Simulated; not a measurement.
# Simulated STM of Co monolayer on Al(111), started antiferromagnetic, part 2 of 3

What would an STM show on Co monolayer on Al(111), started antiferromagnetic at several biases?

Plane-wave DFT, PBE, built-in PAW (the session's first sound run).

So far. Step 2 (Relaxation): The work function of the upper face is 4.51 eV.

In doubt: warnings of the run leave room for a lower electronic state, so energies may not be the lowest and differences between runs may mislead.

## Step 3: Images and spectra

This step: plane-wave DFT, PBE, built-in PAW; Tersoff-Hamann images.

In the Tersoff-Hamann model the current follows the density of the states between the Fermi level and the bias, at the tip's place. That density is a faint tail, so the mesh is dense, empty bands are added and converged tightly, and narrow windows give the spectrum.

Contents of input.yaml:

```yaml
crystal:
  lattice:
    - [5.7275649276, 0.0, 0.0]
    - [1.4318912319, 2.4801083646, 0.0]
    - [0.0, 0.0, 26.3530743609]
  atoms:
    - { symbol: Al, position: [0.33333333, 0.66666667, 0.3225430128] }
    - { symbol: Al, position: [0.83333333, 0.66666667, 0.3225430128] }
    - { symbol: Al, position: [0.0, 0.0, 0.4112715064] }
    - { symbol: Al, position: [0.5, 0.0, 0.4112715064] }
    - { symbol: Al, position: [0.1680356217, 0.3333245826, 0.4982678525] }
    - { symbol: Al, position: [0.6680355502, 0.3333246564, 0.4982678865] }
    - { symbol: Al, position: [0.3373317434, 0.6651989272, 0.5870058354] }
    - { symbol: Al, position: [0.8373319308, 0.6651987346, 0.5870057366] }
    - { symbol: Co, position: [0.0034820277, -0.0010936956, 0.6527483585], spin: 3.0 }
    - { symbol: Co, position: [0.5034824101, -0.0010940805, 0.6527485158], spin: -3.0 }
magnetization:
  spin_polarized: true
kpoints:
  mp_grid: { grid: [12, 24, 1] }
hamiltonian:
  xc: pbe
scf:
  occupations: { method: fermi_dirac, width: 0.05 }
  convergence: { dr2_threshold: 1.0e-09 }
  n_extra_bands: 22
efield:
  axis: 3
  dipole_correction: true
  ramp_position: 0.97
  ramp_width: 0.06
output:
  band_densities:
    - { e_range: [-0.1, 0] }
    - { e_range: [-0.5, 0] }
    - { e_range: [-1.0, 0] }
    - { e_range: [0, 0.1] }
    - { e_range: [0, 0.5] }
    - { e_range: [0, 1.0] }
    - { e_range: [-2.0, -1.8] }
    - { e_range: [-1.8, -1.6] }
    - { e_range: [-1.6, -1.4] }
    - { e_range: [-1.4, -1.2] }
    - { e_range: [-1.2, -1.0] }
    - { e_range: [-1.0, -0.8] }
    - { e_range: [-0.8, -0.6] }
    - { e_range: [-0.6, -0.4] }
    - { e_range: [-0.4, -0.2] }
    - { e_range: [-0.2, 0.0] }
    - { e_range: [0.0, 0.2] }
    - { e_range: [0.2, 0.4] }
    - { e_range: [0.4, 0.6] }
    - { e_range: [0.6, 0.8] }
    - { e_range: [0.8, 1.0] }
    - { e_range: [1.0, 1.2] }
    - { e_range: [1.2, 1.4] }
    - { e_range: [1.4, 1.6] }
    - { e_range: [1.6, 1.8] }
    - { e_range: [1.8, 2.0] }
  band_residual_tolerance: 0.0001
  dos: { projected: true, e_range: [-5, 4] }
  write_potential: true
  write_density: true
  volumetric_format: npy
```

Run with:

```sh
$ dft run input.yaml --threads 2 --pin off --max-ram 3072MiB --backend cpu --events-out ev --progress --plain --runs-dir out
```

Numbers of over 12 decimals in the logs are rounded to 6 here.

What it wrote:

```text
[...]
Crystal: 10 atoms, lattice volume = 374.345 Å³
Basis set: ecut = 420 eV, 7333 PW (Γ)
Bands: 51, of which v1, the nominal top of the filled ones, is band 29 counted from 1 (28 counted from 0)
Symmetry: 1 space group operations
k-points: 146 of 288 (time reversal used)
[...]
Starting moments: Σ|m| = 6 μB on 2 of 10 sites
[...]
SCF iter   1: F=—  HF=-14549.832016 eV  |F-HF|=—  |Δ(HF+E_count)|=         —  Δρ=4.69e-2 (↑4.69e-2 ↓4.69e-2)  dr2=2.04e1  dr2_m=7.01e0  M=-0.000 μB ∫|m|=3.313 μB  β_m=0.30  ethr=3.10e-3  p=-0.000 e·Å  D=-8.28e-8 V/Å  ΔV_dip=0.00 eV  dr2_dipole=4.60e0  V_vac-E_F(+/−)=6.88/6.88 eV  ⟨swp⟩=8.6  Hψ=81724  notcnv=0  defer=1644
[...]
SCF iter  16: F=-14549.581978 eV  HF=-14549.581978 eV  |F-HF|=3.53e-10  |Δ(HF+E_count)|=  9.28e-11  Δρ=1.86e-7 (↑1.86e-7 ↓1.28e-7)  dr2=4.01e-10  dr2_m=1.61e-11  M=-0.000 μB ∫|m|=2.354 μB  ethr=1.38e-12  p=-0.041 e·Å  D=-1.97e-2 V/Å  ΔV_dip=0.52 eV  dr2_dipole=2.99e-11  V_vac-E_F(+/−)=4.51/3.99 eV  ⟨swp⟩=22.6  Hψ=108467  notcnv=0
SCF 1 converged in 16 iterations: F = -14549.581978 eV  dr2 = 4.01e-10
[...]
WARN: The input density's exchange-correlation potential varies sharply where the density is thin. Do not read a vacuum level from v_tot or v_xc, or from such a field of the output density. On a cell that repeats whose density bears no net charge and no dipole along the vacuum's axis use v_es (v_loc + v_h of the components); under efield.dipole_correction with no amplitude use v_es + v_field, which holds any external [...]
SCF converged after 16 iterations
the last check of whether an eigenvalue changes by more than its tolerance under the output density was not made (no_room)
Magnetization: -0.0000 μB (29.0000 up, 29.0000 down)
Absolute magnetization: 2.3567 μB (∫|ρ↑−ρ↓|, with the PAW one-centre terms)
[...]
Per-site moments (μB) at R_I (Å): [(0.00671752, 1.181310), (-0.00671763, 1.181310), (-0.00123929, 1.164352), (0.00123922, 1.164352), (-0.00338275, 1.164352), (0.00338261, 1.164352), (0.0089064, 0.987418), (-0.00890602, 0.987417), (0.985010, 0.987417), (-0.985027, 0.987418)]
Free energy (F): -14549.581978 eV
[...]
Internal energy: -14549.524409 eV  (E = F + TS)
E sigma→0 (E₀):  -14549.553193 eV
Entropy (-TS):   -0.057569 eV (-5.757 meV/atom)
Fermi energy:    1.376203 eV
Dipole field:    D = -0.019747 V/Å  (p = -0.040853 e·Å, saw-weighted, corrected)
Work function:   Φ+ = 4.5063 eV   Φ− = 3.9859 eV
[...]
--- Band table (eV; the first three rows and the last of 292) ---
  k-point 0 ↑: bands = [... 25 lower, 0.4094, 0.8746, 0.9473, 1.1262, 1.4240, 1.6887, 1.7941, 2.0776, ... 18 higher]
  k-point 1 ↑: bands = [... 25 lower, 0.4897, 0.7781, 1.0438, 1.0927, 1.3593, 1.7613, 1.8190, 2.1454, ... 18 higher]
  k-point 2 ↑: bands = [... 25 lower, 0.6488, 0.7106, 1.0085, 1.1327, 1.3352, 1.7351, 1.9706, 2.2940, ... 18 higher]
  k-point 145 ↓: bands = [... 25 lower, 0.5840, 0.7868, 0.8134, 1.1304, 1.4523, 1.7995, 1.9654, 2.0603, ... 18 higher]
--- Band densities, each state counted as filled ---
  window                                       electrons  max residual (eV)  cut levels
  e_range: [-0.1, 0]                 0.347222 + 0.347222             5.5e-6           0
  e_range: [-0.5, 0]                 2.121528 + 2.121528             5.5e-6           0
  e_range: [-1, 0]                   4.902778 + 4.902778             5.5e-6           0
  e_range: [0, 0.1]                  0.350694 + 0.350694             6.3e-6           0
  e_range: [0, 0.5]                  1.736111 + 1.736111             1.2e-5           0
  e_range: [0, 1]                    3.128472 + 3.128472             5.0e-5           0
  e_range: [-2, -1.8]                1.083333 + 1.083333             3.9e-6           0
  e_range: [-1.8, -1.6]              0.677083 + 0.677083             2.0e-6           0
  e_range: [-1.6, -1.4]              0.972222 + 0.972222             3.8e-6           0
  e_range: [-1.4, -1.2]              1.083333 + 1.083333             2.5e-6           0
  e_range: [-1.2, -1]                1.093750 + 1.093750             3.8e-6           0
  e_range: [-1, -0.8]                1.104167 + 1.104167             4.3e-6           0
  e_range: [-0.8, -0.6]              1.024306 + 1.024306             3.9e-6           0
  e_range: [-0.6, -0.4]              1.125000 + 1.125000             4.0e-6           0
  e_range: [-0.4, -0.2]              1.024306 + 1.024306             4.2e-6           0
  e_range: [-0.2, 0]                 0.625000 + 0.625000             5.5e-6           0
  e_range: [0, 0.2]                  0.750000 + 0.750000             1.2e-5           0
  e_range: [0.2, 0.4]                0.687500 + 0.687500             1.2e-5           0
  e_range: [0.4, 0.6]                0.659722 + 0.659722             5.0e-5           0
  e_range: [0.6, 0.8]                0.479167 + 0.479167             4.8e-5           0
  e_range: [0.8, 1]                  0.552083 + 0.552083             4.9e-5           0
  e_range: [1, 1.2]                  0.434028 + 0.434028             5.0e-5           0
  e_range: [1.2, 1.4]                0.451389 + 0.451389             4.7e-5           0
  e_range: [1.4, 1.6]                0.545139 + 0.545139             4.6e-5           0
  e_range: [1.6, 1.8]                0.656250 + 0.656250             4.5e-5           0
  e_range: [1.8, 2]                  0.322917 + 0.322917             3.1e-5           0
```

Wall time 8.3 min (2 threads of Arm Neoverse V2, shared host); peak memory 2.5 GiB.

The column dr2 measures how far the density is from self-consistency, as an energy; F and HF (Harris–Foulkes) agree once it is small.

This step gave:

- energy at zero smearing: -14549.5532 eV
- work function, upper face: 4.506 eV
- work function, lower face: 3.986 eV
- decay constant at -0.1 V: 1.131 Å⁻¹
- decay constant at -0.5 V: 1.152 Å⁻¹
- decay constant at -1 V: 1.177 Å⁻¹
- decay constant at +0.1 V: 1.164 Å⁻¹
- decay constant at +0.5 V: 1.079 Å⁻¹
- decay constant at +1 V: 1.010 Å⁻¹

Tip height over the top atom over a1 and a2. Constant current at the density 2.430e-07 e/Å^3, sample bias +0.1 V, tip polarisation 0.4 along the up spin.

Values in Å, 12 rows by 16 columns, each cell a mean:
```
5.006 5.004 5.001 4.997 4.993 4.992 4.994 4.997 5.000 5.002 5.003 5.003 5.003 5.003 5.005 5.006
5.005 5.004 5.001 4.997 4.993 4.992 4.994 4.997 5.000 5.002 5.003 5.002 5.001 5.001 5.003 5.005
5.004 5.003 5.000 4.997 4.993 4.991 4.993 4.997 5.000 5.003 5.004 5.002 5.001 5.000 5.002 5.003
5.003 5.002 5.000 4.997 4.993 4.991 4.993 4.996 5.000 5.003 5.004 5.003 5.001 5.000 5.000 5.002
5.002 5.001 4.999 4.996 4.993 4.991 4.993 4.996 5.000 5.003 5.004 5.003 5.002 5.000 5.000 5.001
5.001 5.000 4.998 4.995 4.993 4.992 4.993 4.996 5.000 5.003 5.004 5.004 5.003 5.001 5.001 5.001
5.001 4.999 4.997 4.994 4.992 4.992 4.994 4.996 5.000 5.002 5.004 5.004 5.004 5.003 5.002 5.002
5.002 5.000 4.997 4.994 4.992 4.992 4.994 4.997 5.000 5.002 5.004 5.004 5.004 5.004 5.004 5.004
5.003 5.001 4.997 4.994 4.992 4.992 4.994 4.997 5.001 5.003 5.004 5.004 5.005 5.005 5.006 5.005
5.005 5.002 4.998 4.995 4.992 4.992 4.994 4.997 5.001 5.003 5.004 5.004 5.005 5.005 5.006 5.006
5.006 5.003 5.000 4.995 4.992 4.992 4.994 4.997 5.001 5.003 5.004 5.004 5.004 5.005 5.006 5.007
5.006 5.004 5.000 4.996 4.993 4.992 4.994 4.997 5.000 5.003 5.004 5.004 5.004 5.005 5.006 5.007
```
Columns: a1 from 0 to 0.95; rows upwards: a2 from 0 to 0.95.

Tip height over the top atom over a1 and a2. Constant current at the density 6.461e-04 e/Å^3, sample bias +1 V, tip polarisation 0.4 along the up spin.

Ten even steps from '0' (2.975 Å) to '9' (3.041 Å):
```
87631013689986322357
77641002579986422346
66642001468986421235
56542001357886421134
45532000246776421123
34431000135665421012
23321000124555321011
12221000123444321001
11111000112333321111
11110011122333222111
11000111222222222221
21000112333322222332
21000123444322223333
32100124555432223444
53100124666532223455
64210125677643223566
65310125788753223567
76421125789864223567
87521024799975323467
87531014689985322467
```
Columns: a1 from 0 to 0.95; rows upwards: a2 from 0 to 0.95.

Tip height over the top atom over a1 and a2. Constant current at the density 3.424e-07 e/Å^3, sample bias -0.1 V, tip polarisation 0.4 along the up spin.

Ten even steps from '0' (4.990 Å) to '9' (5.010 Å):
```
00012345789999865320
00012345789999865310
00012345789999864310
00012345789999864310
00012345689999864210
00012345689999864210
00012345689999864200
00012345689999864200
00001345689999864200
00001345689999865310
00001345689999865310
00001345789999865310
00001345789999865310
00001345789999865420
00001345789999865420
00001345789999865421
00001345789999865421
00011345789999865421
00011345789999865421
00012345789999865421
```
Columns: a1 from 0 to 0.95; rows upwards: a2 from 0 to 0.95.

Tip height over the top atom over a1 and a2. Constant current at the density 3.477e-04 e/Å^3, sample bias -1 V, tip polarisation 0.4 along the up spin.

Values in Å, 12 rows by 16 columns, each cell a mean:
```
3.010 3.014 3.018 3.020 3.017 3.011 3.001 2.988 2.976 2.975 2.980 2.988 2.996 3.001 3.005 3.007
3.007 3.013 3.019 3.022 3.021 3.016 3.006 2.993 2.980 2.977 2.980 2.987 2.994 2.997 3.000 3.003
3.002 3.009 3.016 3.022 3.024 3.019 3.011 2.999 2.986 2.980 2.981 2.987 2.992 2.995 2.996 2.998
2.996 3.002 3.011 3.019 3.023 3.021 3.014 3.004 2.992 2.986 2.985 2.989 2.993 2.993 2.993 2.992
2.991 2.997 3.005 3.014 3.020 3.019 3.014 3.006 2.996 2.990 2.989 2.991 2.994 2.994 2.992 2.990
2.988 2.992 3.000 3.008 3.015 3.016 3.013 3.006 2.998 2.993 2.992 2.995 2.997 2.997 2.994 2.990
2.989 2.990 2.995 3.002 3.009 3.011 3.008 3.003 2.997 2.994 2.994 2.997 3.001 3.001 2.998 2.993
2.993 2.992 2.994 3.000 3.005 3.006 3.003 2.999 2.994 2.993 2.995 2.998 3.003 3.005 3.002 2.998
2.998 2.996 2.997 3.000 3.002 3.002 2.998 2.993 2.990 2.990 2.993 2.998 3.005 3.007 3.007 3.003
3.005 3.003 3.003 3.003 3.003 3.000 2.994 2.987 2.983 2.985 2.990 2.997 3.004 3.008 3.009 3.008
3.009 3.009 3.009 3.008 3.007 3.002 2.994 2.984 2.978 2.981 2.987 2.994 3.002 3.007 3.010 3.010
3.011 3.013 3.014 3.014 3.011 3.005 2.995 2.984 2.976 2.976 2.983 2.991 3.000 3.005 3.008 3.010
```
Columns: a1 from 0 to 0.95; rows upwards: a2 from 0 to 0.95.

Density over a1 and a2. Constant height 5 Å over the top atom, sample bias +0.1 V.

Ten even steps from '_' (2.40 × 1e-7 e/Å³) to '@' (2.45 × 1e-7 e/Å³):
```
@@@@@@##==::::--++%%@@@@@@##==::::--++%%
@@@@@@##==::..--++##@@@@@@##==::..--++##
@@@@@@##==::..::==##@@@@@@##==::..::==##
%%@@@@##==..__..==**%%@@@@##==..__..==**
%%@@@@##==..____--++%%@@@@##==..____--++
##%%%%##==..____::++##%%%%##==..____::++
##%%%%##==::____..==##%%%%##==::____..==
**####**==::____..==**####**==::____..==
**####**==::..__..==**####**==::..__..==
**##**++==--....::==**##**++==--....::==
******++==--::::--==******++==--::::--==
**##**++==------==++**##**++==------==++
####**++==----====**####**++==----====**
##%%##++==----==++####%%##++==----==++##
%%%%##++==--====**##%%%%##++==--====**##
%%@@%%**==--==++**##%%@@%%**==--==++**##
@@@@%%**==----++**%%@@@@%%**==----++**%%
@@@@%%**==----++**%%@@@@%%**==----++**%%
@@@@@@##==----==**%%@@@@@@##==----==**%%
@@@@@@##==----==**%%@@@@@@##==----==**%%
```
Columns: a1 from 0 to 0.95; rows upwards: a2 from 0 to 0.95.

The local density of states 4 A over the top atom by energy, zero at the Fermi level; values in e/(Å³ eV):

```csv
energy (eV),mean over the cell,over the first top atom,over the second top atom,over Co (atom 9),over Al (atom 7)
-1.90,6.4e-6,6.5e-6,6.5e-6,6.5e-6,6.4e-6
-1.70,8.4e-6,8.2e-6,8.2e-6,8.2e-6,8.4e-6
-1.50,1.7e-5,1.7e-5,1.7e-5,1.7e-5,1.8e-5
-1.30,3.8e-5,3.8e-5,3.8e-5,3.8e-5,3.8e-5
-1.10,2.8e-5,2.7e-5,2.7e-5,2.7e-5,2.8e-5
-0.90,3.7e-5,3.7e-5,3.7e-5,3.7e-5,3.8e-5
-0.70,4.6e-5,4.5e-5,4.5e-5,4.5e-5,4.6e-5
-0.50,3.1e-5,3.0e-5,3.0e-5,3.0e-5,3.2e-5
-0.30,2.3e-5,2.2e-5,2.2e-5,2.2e-5,2.3e-5
-0.10,3.1e-5,3.2e-5,3.2e-5,3.2e-5,3.1e-5
-0.05,3.4e-5,3.4e-5,3.4e-5,3.4e-5,3.3e-5
0.05,2.6e-5,2.7e-5,2.7e-5,2.7e-5,2.5e-5
0.10,3.0e-5,3.1e-5,3.1e-5,3.1e-5,2.9e-5
0.30,7.3e-5,7.5e-5,7.5e-5,7.5e-5,7.3e-5
0.50,1.1e-4,1.1e-4,1.1e-4,1.1e-4,1.0e-4
0.70,1.2e-4,1.2e-4,1.2e-4,1.2e-4,1.1e-4
0.90,1.2e-4,1.2e-4,1.2e-4,1.2e-4,1.2e-4
1.10,1.8e-4,1.9e-4,1.9e-4,1.9e-4,1.8e-4
1.30,1.8e-4,1.8e-4,1.8e-4,1.8e-4,1.7e-4
1.50,1.3e-4,1.3e-4,1.3e-4,1.3e-4,1.2e-4
1.70,2.8e-4,2.8e-4,2.8e-4,2.8e-4,2.7e-4
1.90,1.5e-4,1.5e-4,1.5e-4,1.5e-4,1.5e-4
```

Table of spin polarisation of the vacuum states at 4 A by energy, zero at the Fermi level:

```csv
energy (eV),mean over the cell,over the first top atom,over the second top atom,over Co (atom 9),over Al (atom 7)
-1.90,1.2e-5,-0.0835,0.0835,-0.0835,0.146
-1.70,9.1e-6,-0.136,0.136,-0.136,0.181
-1.50,1.4e-6,0.186,-0.186,0.186,-0.0835
-1.30,-3.6e-6,0.326,-0.326,0.326,-0.198
-1.10,-2.5e-6,0.121,-0.121,0.121,-0.0436
-0.90,-2.6e-6,0.0797,-0.0797,0.0797,0.0153
-0.70,2.3e-6,0.131,-0.131,0.131,0.0251
-0.50,1.5e-5,0.117,-0.117,0.117,0.0439
-0.30,-3.4e-6,0.111,-0.111,0.111,0.0992
-0.10,-5.6e-6,-0.0486,0.0486,-0.0486,-0.0211
-0.05,-4.1e-6,-0.0798,0.0798,-0.0798,0.0120
0.05,-2.9e-6,0.0152,-0.0152,0.0152,-0.0234
0.10,-1.5e-6,0.0396,-0.0396,0.0396,-0.0285
0.30,-7.6e-7,0.0473,-0.0473,0.0473,-0.0461
0.50,-3.1e-6,-0.0335,0.0335,-0.0335,-0.0137
0.70,-1.3e-6,-0.0411,0.0411,-0.0411,0.0225
0.90,-3.9e-6,-0.0191,0.0191,-0.0191,-4.9e-4
1.10,-1.6e-6,0.00205,-0.00205,0.00205,-0.00550
1.30,1.3e-6,-0.00865,0.00866,-0.00865,-0.00802
1.50,-2.0e-6,-0.0675,0.0675,-0.0675,0.0513
1.70,1.1e-6,-0.0550,0.0550,-0.0550,0.0291
1.90,2.4e-7,-0.0798,0.0798,-0.0798,0.0429
```

States from 0 to 1 eV. Table of planar mean of the window's density by height over the top atom:

```csv
height over the top atom (Å),planar mean of the window's density (e/Å³)
1.50,0.0102
1.75,0.00670
2.00,0.00427
2.25,0.00269
2.50,0.00168
2.75,0.00105
3.00,6.5e-4
3.25,4.0e-4
3.50,2.4e-4
3.75,1.5e-4
4.00,8.9e-5
4.25,5.3e-5
4.50,3.2e-5
4.75,1.9e-5
5.00,1.1e-5
5.25,6.8e-6
5.50,4.0e-6
5.75,2.4e-6
6.00,1.4e-6
6.25,8.5e-7
6.50,5.1e-7
6.75,3.1e-7
7.00,1.9e-7
7.25,1.2e-7
```

Projected DOS per atom over height of the atomic layer and energy from the Fermi level. Layers: Al2 Al2 Al2 Al2 Co2 from below.

Ten even steps from '0' (0.11 states/eV) to '9' (3.94 states/eV), each cell a mean:
```
00000
11000
11000
00000
00000
10111
00000
00001
10003
10004
00007
00009
00009
00007
00006
00003
00001
00011
00000
00000
00000
00000
```
Columns: height of the atomic layer (Å) from 8.5 to 17.2 (not evenly spaced); rows upwards: energy from the Fermi level (eV) from -4.97 to 3.92.

Site moment by atom:

```csv
atom,site moment (μB)
Al1,0.007
Al2,-0.007
Al3,-0.001
Al4,0.001
Al5,-0.003
Al6,0.003
Al7,0.009
Al8,-0.009
Co9,0.985
Co10,-0.985
```

Spin density in the ca plane at fractional y = 0.000, with atoms of Al and Co within 0.2 Å of it.

Ten even steps from '0' (-2.3 e/Å³) to '9' (2.5 e/Å³), each cell a mean:
```
44444444444444444444444567544444444444444444
44444444444444444444444455444444444444444444
44444444444444444444444444444444444444444444
44444444444444444444444444444444444444444444
44444444444444444444444444444444444444444444
44444444444444444444444444444444444444444444
44444444444444444444444421444444444444444444
44444444444444444444444400344444444444444444
44444444444444444444444433444444444444444444
44444444444444444444444444444444444444444444
44444444444444444444444444444444444444444444
44444444444444444444444444444444444444444444
44444444444444444444444444444444444444444444
44444444444444444444444456544444444444444444
44444444444444444444444599544444444444444444
```
Columns run along c (16.0 Å, from fractional 0.32 to 0.92 of the cell), rows up along a (5.7 Å). Atoms in or near the plane, at fractional coordinates: Al at (0.41, 0.00), Al at (0.41, 0.50), Co at (0.65, 0.00), Co at (0.65, 0.50).

Band density in the ca plane at fractional y = 0.000, with atoms of Al and Co within 0.2 Å of it.

Ten steps, logarithmic in the rise over the least value, from '0' (0.00 Å⁻³) to '9' (0.39 Å⁻³), each cell a mean:
```
11111100000011100000002488421000000000000000
11111110111111110000001234210000000000000000
11111111111111110110000011100000000000000000
11111111111111111110000001000000000000000000
11111111110111111110000011100000000000000000
11111110110111110000000144310000000000000000
11111100000011100000002488531000000000000000
11111100000011100000002599631000000000000000
11111100000111100000001366321000000000000000
11111111111111110000000122110000000000000000
11111111111111111110000011000000000000000000
11111111111111111110000011100000000000000000
11111111110111110110000123210000000000000000
11111100000011110000001366421000000000000000
11111100000011100000002599631000000000000000
```
Columns run along c (16.0 Å, from fractional 0.32 to 0.92 of the cell), rows up along a (5.7 Å). Atoms in or near the plane, at fractional coordinates: Al at (0.41, 0.00), Al at (0.41, 0.50), Co at (0.65, 0.00), Co at (0.65, 0.50).

[end of part 2 of 3]

[Logs are printed without paths, hosts, clocks, repeated set-up lines and the standing remarks that a program may print on its own settings, such as how far it seeks lower states.]

[Hosts, paths, dates, database ids (printed as entryN), source tags and the programs' standing remarks are cut or masked in the printed files.]
